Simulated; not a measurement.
# V/AlN/V: the effect of an inserted layer, part 6 of 7

The clean V/AlN/V junction against two with a changed interface. Both electrodes are V bcc(001); the barrier is AlN rock salt(001) (non-polar). In the first transport cell, after relaxation, the nearest pair of electrode and barrier is V–N at 1.99 Å, along the normal, at the lower face and V–N at 1.99 Å, along the normal, at the upper one. Added layers are forced onto the same net, whatever their own spacing. All share a net of side 2.98 Å, which strains the lower electrode by +0.0 % and the barrier by +3.5 %, against typed lattice constants near PBE's. The first steps treat the bulk electrodes alone.

PBE DFT, plane waves, PAW files (the session's first sound run).

So far, transmission at the Fermi level (a spin, zone mean): step 4 (transmission over a wide range of energy, atomic planes in the barrier 4, gap …) 0.00290; step 5 (conductance, atomic planes in the barrier 4, gap between the electrodes 9.87 Å) 0.00287; step 7 (T(E) of the junction, gap between the electrodes 11.88 Å, lead length [15.2 …) 0.00116; step 8 (conductance, gap between the electrodes 11.88 Å, lead length [15.2, 14.93] Å) 0.00117.

### 9. Relaxation, 17 atoms, inserted 1 monolayer of Li at the left face

This step: PBE DFT, plane waves, PAW files.

System of this step: V/1 monolayer of Li/AlN/V. The cell holds 17 atoms: 8 V, 1 Li, 4 N and 4 Al. Its edges and angles: a = 2.980 Å, b = 2.980 Å, c = 37.157 Å, α = 90.0°, β = 90.0°, γ = 90.0°. Vacuum lies along c.

The new interface needs a relaxation of its own, since bond lengths at the faces set the dipole and the overlap. A short slab in vacuum serves: only the barrier and the layers next to it are taken over, and later cells can add or drop layers in the barrier's middle. The dipole correction removes the field that unlike faces would set up across the vacuum.

File input.yaml:

```yaml
crystal:
  lattice:
    - [2.98, 0.0, 0.0]
    - [0.0, 2.98, 0.0]
    - [0.0, 0.0, 37.1571785914]
  atoms:
    - { symbol: V, position: [0.5, 0.5, 0.2153015999] }
    - { symbol: V, position: [0.0, 0.0, 0.2554015229] }
    - { symbol: V, position: [0.5, 0.5, 0.2955014459] }
    - { symbol: V, position: [0.0, 0.0, 0.3356013689] }
    - { symbol: Li, position: [0.5, 0.5, 0.3876438786] }
    - { symbol: "N", position: [0.5, 0.5, 0.4425457866] }
    - { symbol: Al, position: [0.0, 0.0, 0.4425457866] }
    - { symbol: "N", position: [0.0, 0.0, 0.4959533738] }
    - { symbol: Al, position: [0.5, 0.5, 0.4959533738] }
    - { symbol: "N", position: [0.5, 0.5, 0.5493609609] }
    - { symbol: Al, position: [0.0, 0.0, 0.5493609609] }
    - { symbol: "N", position: [0.0, 0.0, 0.6027685481] }
    - { symbol: Al, position: [0.5, 0.5, 0.6027685481] }
    - { symbol: V, position: [0.0, 0.0, 0.6643986311] }
    - { symbol: V, position: [0.5, 0.5, 0.7044985541] }
    - { symbol: V, position: [0.0, 0.0, 0.7445984771] }
    - { symbol: V, position: [0.5, 0.5, 0.7846984001] }
kpoints:
  mp_grid: { grid: [8, 8, 1] }
scf:
  occupations: { method: fermi_dirac, width: 0.1 }
  max_iter: 150
hamiltonian:
  xc: pbe
efield:
  axis: 3
  dipole_correction: true
relax:
  f_tol: 0.04
  max_steps: 60
output:
  forces: true
```

Command:

```console
dft run input.yaml --threads 4 --pin off --max-ram 10240MiB --backend cpu --events-out ev --progress --plain --runs-dir out
```

Numbers of over 12 decimals in the logs are rounded to 6 here.

Output:

```text
[...]
Crystal: 17 atoms, lattice volume = 329.971 Å³
Basis set: ecut = 420 eV, 6217 PW (Γ), exchange–correlation on 40×40×500 points (8 copies of the dense FFT grid, shifted against one another)
Bands: 87, of which v1, the nominal top of the filled ones, is band 70 counted from 1 (69 counted from 0)
Symmetry: 8 space group operations
[...]
- { symbol: Al, position: [0.5, 0.5, 0.498857] }
    - { symbol: N, position: [0.5, 0.5, 0.552955] }
    - { symbol: Al, position: [0, 0.0, 0.552104] }
    - { symbol: N, position: [0, 0.0, 0.605079] }
    - { symbol: Al, position: [0.5, 0.5, 0.606864] }
    - { symbol: V, position: [0, 0.0, 0.658499] }
    - { symbol: V, position: [0.5, 0.5, 0.694663] }
    - { symbol: V, position: [0, 0.0, 0.736366] }
    - { symbol: V, position: [0.5, 0.5, 0.772751] }
[key lines of the parts left out:]
SCF converged after 8 iterations
Free energy (F): -27194.802550 eV
Fermi energy:    6.732905 eV
Dipole field:    D = 0.000209 V/Å  (p = 0.000381 e·Å, saw-weighted, corrected)
Work function:   Φ+ = 3.7948 eV   Φ− = 3.8026 eV
```

It took 68 s on 4 threads of AMD EPYC 7R13 (Zen 3), shared host; peak memory 1.1 GiB.

This run has no spin polarisation although its electron count is odd.

Step by step:

```
step  energy less that of the first step (eV)  largest force component (eV/Å)
   1                                   0.0000                          0.7845
   2                                  -0.3047                          0.4971
   3                                  -0.4115                          0.6398
   4                                  -0.4179                          0.5059
   5                                  -0.4307                          0.0444
   6                                  -0.4307                          0.0449
   7                                  -0.4312                          0.0187
```

The run keeps the 8 symmetry operations that it works with, so distortions that break them were not tested.

The atoms that moved most (Å):

```
atom     dx     dy      dz  length
 V17  0.000  0.000  -0.444   0.444
 V15  0.000  0.000  -0.365   0.365
 V16  0.000  0.000  -0.306   0.306
 V14  0.000  0.000  -0.219   0.219
  V1  0.000  0.000   0.165   0.165
Al13  0.000  0.000   0.152   0.152
 N10  0.000  0.000   0.134   0.134
 Li5  0.000  0.000   0.133   0.133
```

The largest force component on a free atom ends at 0.019 eV/Å. At one or more of this run's solves the program warned of density in the dipole ramp over its bound, where dipole, forces and levels can be off.

### 10. Transmission over a wide range of energy, inserted 1 monolayer of Li at the left face, gap between the electrodes 12 Å

This step: PBE DFT, plane waves, PAW files; ballistic transmission by layer matching between semi-infinite leads.

System of this step: V/1 monolayer of Li/AlN/V. The cell holds 31 atoms: 22 V, 1 Li, 4 N and 4 Al. Its edges and angles: a = 2.980 Å, b = 2.980 Å, c = 55.936 Å, α = 90.0°, β = 90.0°, γ = 90.0°. Regions: left electrode, 11 atoms (11 V); barrier, 9 atoms (1 Li, 4 N and 4 Al); right electrode, 11 atoms (11 V). Vacuum lies along c.

A wide window again for the changed junction, to set beside the clean one.

File input.yaml:

```yaml
crystal:
  lattice:
    - [2.98, 0.0, 0.0]
    - [0.0, 2.98, 0.0]
    - [0.0, 0.0, 55.9355542381]
  atoms:
    - { symbol: V, position: [0.0, 0.0, 0.1251440179] }
    - { symbol: V, position: [0.5, 0.5, 0.1521231825] }
    - { symbol: V, position: [0.0, 0.0, 0.1791023472] }
    - { symbol: V, position: [0.5, 0.5, 0.2060815118] }
    - { symbol: V, position: [0.0, 0.0, 0.2330606764] }
    - { symbol: V, position: [0.5, 0.5, 0.2600398411] }
    - { symbol: V, position: [0.0, 0.0, 0.2870190057] }
    - { symbol: V, position: [0.5, 0.5, 0.3139981704] }
    - { symbol: V, position: [0.0, 0.0, 0.340977335] }
    - { symbol: V, position: [0.5, 0.5, 0.3679564996] }
    - { symbol: V, position: [0.0, 0.0, 0.3935001108] }
    - { symbol: Li, position: [0.5, 0.5, 0.4304751414] }
    - { symbol: "N", position: [0.5, 0.5, 0.4665759821] }
    - { symbol: Al, position: [0.0, 0.0, 0.4666055838] }
    - { symbol: "N", position: [0.0, 0.0, 0.5022330392] }
    - { symbol: Al, position: [0.5, 0.5, 0.5019719091] }
    - { symbol: "N", position: [0.5, 0.5, 0.5379083746] }
    - { symbol: Al, position: [0.0, 0.0, 0.5373434009] }
    - { symbol: "N", position: [0.0, 0.0, 0.5725336004] }
    - { symbol: Al, position: [0.5, 0.5, 0.5737196493] }
    - { symbol: V, position: [0.0, 0.0, 0.6080200429] }
    - { symbol: V, position: [0.5, 0.5, 0.6320435004] }
    - { symbol: V, position: [0.0, 0.0, 0.659022665] }
    - { symbol: V, position: [0.5, 0.5, 0.6860018296] }
    - { symbol: V, position: [0.0, 0.0, 0.7129809943] }
    - { symbol: V, position: [0.5, 0.5, 0.7399601589] }
    - { symbol: V, position: [0.0, 0.0, 0.7669393236] }
    - { symbol: V, position: [0.5, 0.5, 0.7939184882] }
    - { symbol: V, position: [0.0, 0.0, 0.8208976528] }
    - { symbol: V, position: [0.5, 0.5, 0.8478768175] }
    - { symbol: V, position: [0.0, 0.0, 0.8748559821] }
kpoints:
  mp_grid: { grid: [10, 10, 1] }
scf:
  occupations: { method: fermi_dirac, width: 0.1 }
  max_iter: 150
hamiltonian:
  xc: pbe
output:
  transmission:
    kmesh: [12, 12]
    e_range: [-4, 2]
    de: 0.1
    leads: [[4, 5], [25, 26]]
  dos: { projected: true, e_range: [-6, 5], de: 0.05 }
  write_potential: true
  write_density: true
  volumetric_format: npy
```

Output:

```text
[...]
Crystal: 31 atoms, lattice volume = 496.730 Å³
Basis set: ecut = 420 eV, 9391 PW (Γ)
Bands: 193, of which v1, the nominal top of the filled ones, is band 161 counted from 1 (160 counted from 0)
Symmetry: 8 space group operations
[...]
k-points: 21 of 100
[...]
--- Transmission ---
  basis      : 69 plane waves across, 38 finite elements along
  points     : 28, standing for a mesh of 12 x 12
[...]
channels       : 2.437500e0 a spin
[...]
slowest decay  : 0.1280 /Å at (0.4167, 0.2500)
[...]
channels       : 2.381944e0 a spin
[...]
slowest decay  : 0.1286 /Å at (0.4167, 0.2500)
  junction   : crystal 0 to crystal 1, 14.49 to 41.33 Å
    transmission   : 3.556171e-3 a spin
[...]
[key lines of the parts left out:]
SCF converged after 12 iterations
Free energy (F): -67968.998591 eV
Fermi energy:    10.898805 eV
```

Elapsed: 4.1 min, on 4 threads; peak memory 3.5 GiB.

One spin. Transmission, zone mean against energy, zero at the Fermi level:

energy (eV), transmission, zone mean and a bar:
```
    -4.00      0.047 #############
    -3.70      0.033 #########
    -3.50      0.106 ##############################
    -3.40      0.104 #############################
    -3.10      0.081 #######################
    -2.90      0.069 ####################
    -2.60      0.059 #################
    -2.30      0.005 #
    -2.00      0.001 
    -1.70      0.000 
    -1.40      0.000 
    -1.10      0.005 #
    -0.90      0.004 #
    -0.60      0.002 #
    -0.30      0.002 
     0.00      0.004 #
     0.30      0.007 ##
     0.40      0.020 ######
     0.60      0.001 
     0.90      0.000 
     1.10      0.000 
     1.40      0.000 
     1.70      0.000 
     2.00      0.004 #
```

At the Fermi level the transmission is 0.0036, as a zone mean for one spin on this coarse mesh. In the worse lead the potential repeats within 16 meV, which the program lets pass.

### 11. Conductance on a fine mesh, inserted 1 monolayer of Li at the left face, gap between the electrodes 12 Å

The conductance of the changed junction, on the mesh and energies of the first conductance run.

input.yaml: that of step 10 with these lines changed.

```diff
@@ -46,9 +46,5 @@
   transmission:
-    kmesh: [12, 12]
-    e_range: [-4, 2]
-    de: 0.1
+    kmesh: [24, 24]
+    e_range: [-0.26, 0.27]
+    de: 0.0375
     leads: [[4, 5], [25, 26]]
-  dos: { projected: true, e_range: [-6, 5], de: 0.05 }
-  write_potential: true
-  write_density: true
-  volumetric_format: npy
```

Output:

```text
[...]
Crystal: 31 atoms, lattice volume = 496.730 Å³
Basis set: ecut = 420 eV, 9391 PW (Γ)
Bands: 193, of which v1, the nominal top of the filled ones, is band 161 counted from 1 (160 counted from 0)
Symmetry: 8 space group operations
[...]
k-points: 21 of 100
[...]
channels       : 2.484375e0 a spin
[...]
slowest decay  : 0.0452 /Å at (0.5000, 0.2917)
[...]
filled         : 7.4 meV over the level at which it is neutral
    channels       : 2.484375e0 a spin
[...]
slowest decay  : 0.0532 /Å at (0.5000, 0.2917)
  junction   : crystal 0 to crystal 1, 14.49 to 41.33 Å
    transmission   : 3.671265e-3 a spin
[...]
resistance     : 2.9790e-1 Ω µm² beyond half of each lead's own
[key lines of the parts left out:]
SCF converged after 12 iterations
Free energy (F): -67968.998591 eV
Fermi energy:    10.898805 eV
```

Run time: 5.6 min. Hardware: 4 threads; peak memory 3 GiB.

One spin. Transmission, zone mean against energy, zero at the Fermi level:

```
energy (eV)  transmission, zone mean
     -0.260                  0.00393
     -0.223                  0.00392
     -0.185                  0.00357
     -0.147                  0.00366
     -0.110                  0.00392
     -0.072                  0.00408
     -0.035                  0.00393
      0.003                  0.00367
      0.040                  0.00370
      0.077                  0.00392
      0.115                  0.00417
      0.152                  0.00444
      0.190                  0.00486
      0.228                  0.00559
      0.265                  0.00677
```

G = 3.4e12 S/m² (1/G = 0.298 Ω µm²). The largest error estimate is 50 %, from the leads' potential steps. In the worse lead the potential repeats within 16 meV, which the program lets pass, though it still puts 50 % of error on the junction's conductance through them.

### 12. The runs side by side

This step: Conductance with and without an inserted layer.

No new run: the results side by side.

Ladder, by row:

```
                             level        run  G (S/m²)  resistance beyond half of each lead's own (Ω µm²)  core seconds
                             clean  converged         -                                                  -           851
         VN layer at the left face  converged   1.16e12                                             0.8653          2276
1 monolayer of Li at the left face  converged   3.35e12                                             0.2979          1185
```

(Part 6 of 7 ends here.)

[Logs are printed without paths, hosts, clocks, repeated set-up lines and the standing remarks that a program may print on its own settings, such as how far it seeks lower states.]

[Hosts, paths, dates, database ids (printed as entryN), source tags and the programs' standing remarks are cut or masked in the printed files.]
